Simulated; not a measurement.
# Quasiparticle gap of BAs (honeycomb monolayer), part 2 of 2

How far does one-shot GW move the PBE gap of BAs (honeycomb monolayer)?

PBE, then G0W0 on it, plane waves, PAW. Known limits of the many-body steps: not at the basis limit; coarse mesh for a sheet; no spin-orbit coupling.

So far. Step 2 (Bands along the symmetry lines): The gap is direct, at (0.333, 0.333, 0.000).

### 3. The quasiparticle correction

G0W0 replaces the xc potential by the self-energy, built once from these orbitals. Only a window of levels is corrected, while the sums run over the empty bands that the input names.

This step: G0W0 on PBE, plane waves, PAW.

Input file input.yaml:

```yaml
crystal:
  lattice:
    - [3.3844929256, 0.0, 0.0]
    - [-1.6922464628, 2.9310568525, 0.0]
    - [0.0, 0.0, 23.2]
  atoms:
    - { symbol: B, position: [0.3333333333, 0.6666666667, 0.4998895178] }
    - { symbol: As, position: [0.6666666667, 0.3333333333, 0.5001104822] }
  periodic: [true, true, false]
kpoints:
  mp_grid: { grid: [9, 9, 1] }
hamiltonian:
  xc: pbe
scf:
  occupations: { method: fixed }
  convergence: { dr2_threshold: 1.0e-10 }
gw:
  n_empty_bands: 602
  ecut_chi: 110.0
  qp_bands: [v2, c2]
  qp_kpoints: band_edges
  screening: { model: contour_deformation }
```

Started as:

```
$ dft run input.yaml --threads 3 --pin off --max-ram 92160MiB --backend cuda --events-out ev --progress --plain --runs-dir out --devices 1 --max-vram 13GiB  # rebuilt from the run's record
```

Numbers of over 12 decimals in the logs are rounded to 6 here.

Log:

```text
GPUs: using 1 of 1 available (devices: 1).
[...]
GPU FFT provider: cuFFT
GPU libraries: cuBLAS 13.8.2, cuFFT 12.4.0, cuSOLVER 12.3.4
Crystal: 2 atoms, lattice volume = 230.147 Å³
Basis set: ecut = 420 eV, 4517 PW (Γ)
Bands: 13, of which v1, the nominal top of the filled ones, is band 9 counted from 1 (8 counted from 0)
Symmetry: 6 space group operations
[...]
k-points: 12 of 81 (time reversal used)
[...]
GPU buffer pool allocated for 92160 grid points (all kernels)
[...]
SCF iter   1: F=—  HF=-5011.340178 eV  |F-HF|=—  |Δ(HF+E_count)|=         —  Δρ=1.01e-3  dr2=2.32e-3  ethr=1.77e-3  ⟨swp⟩=5.8  Hψ=906  notcnv=0  defer=18
[...]
SCF iter   9: F=-5011.342156 eV  HF=-5011.342156 eV  |F-HF|=1.25e-10  |Δ(HF+E_count)|=   1.59e-9  Δρ=8.75e-8  dr2=1.32e-11  ethr=1.00e-12  ⟨swp⟩=12.1  Hψ=862  notcnv=0
SCF 1 converged in 9 iterations: F = -5011.342156 eV  dr2 = 1.32e-11
[...]
NSCF: frozen V_eff on 12 k-points, pencils in batches of 32, up to order 52
the band table was solved once the SCF had ended and its energy, with any forces and stress, was formed, with the checks that follow a solve (1462 applications of the Hamiltonian). They found nothing against the state; the energy, forces and stress were not computed again (output.eigenvalues in the input reference)
[...]
NSCF: frozen V_eff on 12 k-points
G₀W₀ screening: q 1/12
[... further progress lines ...]
[...]
SCF converged after 9 iterations
Free energy (F): -5011.342156 eV
[...]
Internal energy: -5011.342156 eV  (E = F + TS)
E sigma→0 (E₀):  -5011.342156 eV
Fermi energy:    -4.907758 eV
[...]
--- Band table (eV; the first three rows and the last of 12) ---
  k-point 0: bands = [... 5 lower, -18.7276, -8.8245, -6.4438, -6.4438, -1.3015 (-1.3016°), -1.1142 (-1.1144°), -0.2574, -0.0907]
  k-point 1: bands = [... 5 lower, -18.5575, -8.6316, -7.4928, -6.7968, -1.1062 (-1.1063°), -0.9680 (-0.9681°), -0.0495, 0.4697]
  k-point 2: bands = [... 5 lower, -18.0589, -9.4847, -8.0637, -7.5001, -1.5590, -0.4180 (-0.4182°), 0.2075, 0.6560]
  k-point 11: bands = [... 5 lower, -15.8423, -12.7984, -10.8890, -4.9078, -4.1524, 1.5113, 1.6951, 3.5690]
  ° read free of the cell's end (the report's vacuum.weakly_bound_levels)
--- G₀W₀: contour deformation, 7 samples at zero and on the imaginary axis and 3 off it, 81 q-points, 602 empty bands' worth ---
  eigenvalues of the whole cell's RPA ε∞ on this k-mesh (on a slab, of 1 + 4πα/V) = 1.1102, 5.8963, 5.8963; static W/v taken at q = 0 is 0.412721
  gw.qp_kpoints: band_edges: 8 of 12 stored k-points solved, in 1 pass; an edge of the gap read off the rows below is read off those points alone
    valence top: of the k-points left out ik 7 came nearest to being solved in a further pass, in band 9 (counted from 1, as in the quasiparticle table): it holds the edge there only if its correction is more favourable than any solved in that band by at least 1.597 eV; those differ by 0.097 eV
    conduction bottom: of the k-points left out ik 7 came nearest to being solved in a further pass, in band 10 (counted from 1, as in the quasiparticle table): it holds the edge there only if its correction is more favourable than any solved in that band by at least 1.593 eV; those differ by 0.269 eV
  `?` marks the rows in doubt; gw_qp.tsv's column doubts and the gw_qp event give each row's grounds
    ik  band        ε_KS         Σx   Σc(E_QP)       V_xc       Z   E_QP_lin       E_QP  E_QP is
     0     8     -6.4438   -17.5613     1.7363   -15.3155  0.6363    -7.0195    -6.9534  root
     0     9     -6.4438   -17.5613     1.7363   -15.3155  0.6363    -7.0195    -6.9534  root
     0    10     -1.3015    -4.2525    -3.1441    -7.5375  0.6755    -1.1579    -1.1608  root
     0    11     -1.1142    -7.6877    -4.1687   -12.2338  0.6447    -0.7067    -0.7369  root
     1     8     -7.4928   -17.7719     2.1121   -15.1865  0.6034    -8.0366    -7.9662  root
     1     9     -6.7968   -17.4810     1.8494   -15.1226  0.6302    -7.3729    -7.3059  root
     1    10     -1.1062    -5.2797    -3.5240    -9.0231  0.6586    -0.8785    -0.8868  root
     1    11     -0.9680    -5.5614    -3.5964    -9.4389  0.6627    -0.6719    -0.6868  root
     2     8     -8.0637   -14.2591     2.7299   -11.1328  0.5370    -8.5010    -8.4601  root ?
     2     9     -7.5001   -17.4515     2.1241   -14.8189  0.6168    -8.0790    -8.0086  root
     2    10     -1.5590    -8.7758    -4.5506   -13.7366  0.6294    -1.1104    -1.1489  root
     2    11     -0.4180    -1.4032    -2.3940    -3.7818  0.7061    -0.4333    -0.4334  root
     3     8     -8.1162   -17.4980     2.3803   -14.6047  0.6086    -8.7023    -8.6293  root
     3     9     -7.1684   -13.8511     2.0652   -11.3739  0.5581    -7.6321    -7.5805  root ?
     3    10     -2.0888    -8.6734    -4.3724   -13.4335  0.6371    -1.6690    -1.7011  root
     3    11     -1.6125    -7.1051    -4.5793   -11.8405  0.5844    -1.4767    -1.4565  root ?
     4     8     -8.4557   -17.5379     2.5208   -14.4990  0.6054    -9.0473    -8.9738  root
     4     9     -6.1693   -13.5183     1.2713   -11.7997  0.6063    -6.6651    -6.6166  root
     4    10     -3.1664    -7.4848    -3.5835   -11.2359  0.6227    -2.9942    -2.9988  root
     4    11     -2.3807    -8.6664    -4.2876   -13.3308  0.6404    -1.9745    -2.0040  root
     8     8     -9.1790   -17.4252     2.7973   -14.1341  0.5848    -9.7386    -9.6728  root ?
     8     9     -5.7995   -13.4282     0.9849   -12.0013  0.6164    -6.2854    -6.2415  root
     8    10     -3.5097    -7.6554    -3.3774   -11.1926  0.6290    -3.3459    -3.3499  root
     8    11     -1.4448    -8.6108    -4.6041   -13.5736  0.6114    -1.0521    -1.0861  root
    10     8    -10.2688   -17.2621     3.2852   -13.5135  0.5357   -10.7493   -10.7323  root ?
    10     9     -5.6276   -13.1349     0.7322   -11.9789  0.6188    -6.0917    -6.0515  root
    10    10     -3.4633    -8.1306    -3.3361   -11.6259  0.6214    -3.3000    -3.3041  root
    10    11      0.5702    -8.0295    -5.3867   -13.7981  0.6156     1.0144     0.9522  root
    11     8    -10.8890   -17.0813     3.5656   -13.0831  0.5450   -11.3768   -11.3216  root ?
    11     9     -4.9078   -13.4672     0.3209   -12.7283  0.6369    -5.3637    -5.3258  root
    11    10     -4.1524    -7.9116    -3.0034   -11.0684  0.6292    -3.9956    -3.9990  root
    11    11      1.5113    -3.2744    -3.8068    -7.1550  0.6800     1.5856     1.5851  root
```

It took 55 s on 1 × NVIDIA H100 80GB HBM3 (shared by 6 runs) with 3 threads of AMD EPYC 7R13 (Zen 3), shared host; peak memory 2.6 GiB.

This step gave:

```
bands summed                                 : 611
plane waves in the screening matrix          : 573
q-points in the mesh                         : 81
G0W0 gap on the mesh                         : 1.327 eV
k of the valence top                         : 0.3333, 0.3333, 0
k of the conduction bottom                   : 0.3333, 0.3333, 0
starting gap on the mesh                     : 0.7554 eV
Z at the valence top                         : 0.6369
Z at the conduction bottom                   : 0.6292
least direct G0W0 gap on the computed points : 1.327 eV
```

The gap on the mesh goes from 0.76 eV to 1.33 eV, a correction of +0.57 eV. Between the two edge states, bare exchange in place of the xc potential would open the gap by 3.90 eV, and correlation takes back 3.32 eV.

Limits: finite bands, cutoff and mesh; coarse mesh for a sheet; no spin-orbit coupling. v1 is the top filled band, c1 the lowest empty one. Levels before and after the correction, in eV, zero at the valence-band top of each column:

```tsv
	conduction bottom	valence top
Kohn-Sham	0.76	0.00
G0W0	1.33	0.00
```

```tsv
	level	occupation	energy (eV)
Kohn-Sham	(0.333 0.333 0) v2	2	-5.981
Kohn-Sham	(0.333 0.333 0) v1	2	0.000
Kohn-Sham	(0.333 0.333 0) c1	0	0.755
Kohn-Sham	(0.333 0.333 0) c2	0	6.419
G0W0	(0.333 0.333 0) v2	2	-5.996
G0W0	(0.333 0.333 0) v1	2	0.000
G0W0	(0.333 0.333 0) c1	0	1.327
G0W0	(0.333 0.333 0) c2	0	6.911
```

How the two edges are built up, in eV (the quasiparticle level is the starting level plus Σx plus Σc less Vxc):

```tsv
run	edge	start	Σx	Σc	Vxc	Z	QP
G0W0	valence top	-4.91	-13.47	0.32	-12.73	0.64	-5.33
G0W0	conduction bottom	-4.15	-7.91	-3.00	-11.07	0.63	-4.00
```

### 4. What spin-orbit coupling does to the gap

The many-body steps leave out spin-orbit coupling, so its effect is taken from a two-component run, with twice the bands.

This step: DFT, PBE with spin-orbit coupling, plane waves, PAW.

input.yaml, the sections that differ from step 3:

```yaml
kpoints:
  mp_grid: { grid: [9, 9, 1] }
  band_path:
    path:
      - [0, 0, 0]
      - [0.5, 0, 0]
      - [0.3333333333333, 0.3333333333333, 0]
      - [0, 0, 0]
    npoints: 10
scf:
  occupations: { method: fermi_dirac, width: 0.02 }
  n_extra_bands: 8
magnetization:
  noncollinear: true
  spin_orbit: true
output:
  eigenvalues: true
  write_density: true
  write_potential: true
  elf: true
  volumetric_format: npy
# crystal, hamiltonian: as in step 3
# gw: removed
```

Log:

```text
[...]
GPUs: using 1 of 1 available (devices: 1).
[...]
non-collinear run that drives no moment, with spin-orbit: no starting moment large enough to seed its density (crystal.atoms[].spin), no starting occupations that ask for one, no magnetisation constraint and no magnetic field, so the semilocal B_xc is pinned to zero
[...]
GPU FFT provider: cuFFT
GPU libraries: cuBLAS 13.8.2, cuFFT 12.4.0, cuSOLVER 12.3.4
Crystal: 2 atoms, lattice volume = 230.147 Å³
Basis set: ecut = 420 eV, 4517 PW (Γ)
Bands: 26, of which v1, the nominal top of the filled ones, is band 18 counted from 1 (17 counted from 0)
Symmetry: 6 space group operations + 6 with time reversal
[...]
k-points: 12 of 81 (time reversal used)
Projection manifold: j_resolved (fully-relativistic pseudo-atomic orbitals)
[...]
GPU buffer pool allocated for 92160 grid points (all kernels)
[...]
SCF iter   1: F=—  HF=-5012.119764 eV  |F-HF|=—  |Δ(HF+E_count)|=         —  Δρ=2.69e-2  dr2=2.31e0  dr2_m=0.00e0 (ungated)  ethr=3.10e-3  |M|=0.00e0 ∫|m|=0.00e0 μB  |m|>n=0.0e0 m-floor=0.0e0 τ_xc=0.0e0  β_m=0.30  ⟨swp⟩=17.2  Hψ=3095  notcnv=0
[...]
SCF iter   8: F=-5011.468764 eV  HF=-5011.468764 eV  |F-HF|=5.79e-8  |Δ(HF+E_count)|=   1.12e-6  Δρ=4.59e-6  dr2=8.22e-8  dr2_m=0.00e0 (ungated)  ethr=5.56e-10  |M|=0.00e0 ∫|m|=0.00e0 μB  |m|>n=0.0e0 m-floor=0.0e0 τ_xc=0.0e0  ⟨swp⟩=18.2  Hψ=2582  notcnv=0
SCF 1 converged in 8 iterations: F = -5011.468764 eV  dr2 = 8.22e-8
[...]
SCF converged after 8 iterations
Magnetization: |M| = 0.0000 μB,  M = (+0.0000, +0.0000, +0.0000) μB
Absolute magnetization: 0.0000 μB (∫|m|)
  site 0: m = (+0.0000, +0.0000, +0.0000) μB, |m| = 0.0000 μB  (R = 0.81 Å)
  site 1: m = (+0.0000, +0.0000, +0.0000) μB, |m| = 0.0000 μB  (R = 0.81 Å)
Free energy (F): -5011.468764 eV
[...]
Internal energy: -5011.468764 eV  (E = F + TS)
E sigma→0 (E₀):  -5011.468764 eV
Fermi energy:    -4.530811 eV
[...]
--- Band table (eV; the first three rows and the last of 12) ---
  k-point 0: bands = [... 14 lower, -6.5169, -6.5169, -6.3729, -6.3729, -1.3011 (-1.3012°), -1.3011 (-1.3012°), -1.1130 (-1.1131°), -1.1130 (-1.1131°), ... 4 higher]
  k-point 1: bands = [... 14 lower, -7.4982, -7.4978, -6.7909, -6.7909, -1.1058 (-1.1059°), -1.1058 (-1.1058°), -0.9674 (-0.9675°), -0.9674 (-0.9675°), ... 4 higher]
  k-point 2: bands = [... 14 lower, -8.0691, -8.0688, -7.4943, -7.4943, -1.5586, -1.5584, -0.4179 (-0.4181°), -0.4176 (-0.4178°), ... 4 higher]
  k-point 11: bands = [... 14 lower, -10.9524, -10.8296, -4.9101, -4.9080, -4.1542, -4.1509, 1.5089, 1.5148, ... 4 higher]
  ° read free of the cell's end (the report's vacuum.weakly_bound_levels)
```

It took 9.2 s on 1 × NVIDIA H100 80GB HBM3 (shared by 6 runs) with 3 threads; peak memory 1.1 GiB; 12 s of CPU time.

Numbers from this step:

* filled bands: 18
* gap: 0.7539 eV
* valence top at: K
* conduction bottom at: K
* least direct gap: 0.7539 eV
* cell height: 23.2 Å
* thickness between outer atoms: 0.005126 Å
* ionisation potential (top face): 4.906 eV
* electron affinity (top face): 4.152 eV

The gap stands +0.01 eV against PBE, no more than the change of mesh can make.

With spin-orbit coupling the PBE gap goes from 0.741 eV to 0.754 eV, a change no larger than that of the mesh.

### 5. Outcome

| Quantity | Value |
| --- | --- |
| PBE gap | 0.74 eV, direct |
| G0W0 gap on the mesh | 1.33 eV, from k = (0.333, 0.333, 0.000) to k = (0.333, 0.333, 0.000) |
| with the spin-orbit change | 1.33 eV |
| GW settings | 9×9×1 mesh, 602 empty bands, screening to 110 eV |
| known limits | not at the basis limit; coarse mesh for a sheet |

**Reading.** The correction moves the gap on the mesh from 0.76 eV to 1.33 eV (+0.57 eV): the valence edge shifts by −0.42 eV and the conduction edge by +0.15 eV on the run's own scale; in a sheet such absolute shifts are far from their band limit. Z is 0.64 and 0.63 at the edges, low enough that weight is lost to satellites. The GW step took 55 s, about 7.5 times the 7.4 s of the PBE step. The run is at finite bands, cutoff and mesh; with a second rung (611 bands and 110 eV gave 1.33 eV, 1116 bands and 165 eV 1.33 eV), a line in one over the bands estimates the limit at 1.34 eV on this mesh. The mesh in the plane is coarse for a sheet; gap and any exciton binding can still move on denser ones.

[Paths, hosts, dates, memory and timing lines, banners, echoed tables and standing remarks are left out of the program output.]

[Logs are printed without paths, hosts, clocks, repeated set-up lines and the standing remarks that a program may print on its own settings, such as how far it seeks lower states.]

[Runs of the session that timed out or met a known fault of the program may be left out.]

[Cells called generated may have been cut or substituted from an entry of the Crystallography Open Database or the Materials Project.]

[Hosts, paths, dates, database ids (printed as entryN), source tags and the programs' standing remarks are cut or masked in the printed files.]
